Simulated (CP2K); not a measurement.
Two runs for the O K edge of benzaldehyde. Run A: CP2K XAS_TDP, all-electron GAPW, PBEh(45%), aug-cc-pVDZ, TDA, no relativity. Run B differs in one setting.

First lines with a strength over 0.0015. A:

```
            atom  energy (eV)  states  strength, one atom
O1 (bonded to C)       526.11       1              0.0423
                       531.82       1              0.0029
                       533.62       1              0.0035
                       534.34       1              0.0026
                       534.43       1              0.0020
```

B:

| atom | energy (eV) | states | strength, one atom |
| --- | --- | --- | --- |
| O1 (bonded to C) | 530.79 | 1 | 0.0420 |
|  | 536.50 | 1 | 0.0028 |
|  | 538.30 | 1 | 0.0035 |
|  | 539.02 | 1 | 0.0026 |
|  | 539.11 | 1 | 0.0020 |

Q: Which was it: GW2X switched on, scalar relativity switched on, the functional, the basis?

GW2X switched on. GW2X shifts an atom's lines together and keeps their spacings. Against PBEh(45%) in aug-cc-pVDZ, the leading line moves by +4.68 eV, to 530.79 eV.

Wall times of the underlying runs (CP2K, core-level spectrum, PBEh(45%), all-electron, C7H6O, 14 atoms, basis aug-cc-pVDZ): 2 runs, 21 to 71 s each, on 4 threads of Arm Neoverse V2, shared host.

[Banner, clock and machine lines of the logs are left out without a mark of their own.]

[Logs are printed without paths, hosts, clocks, repeated set-up lines and the standing remarks that a program may print on its own settings, such as how far it seeks lower states.]

[Hosts, paths, dates, database ids (printed as entryN), source tags and the programs' standing remarks are cut or masked in the printed files.]
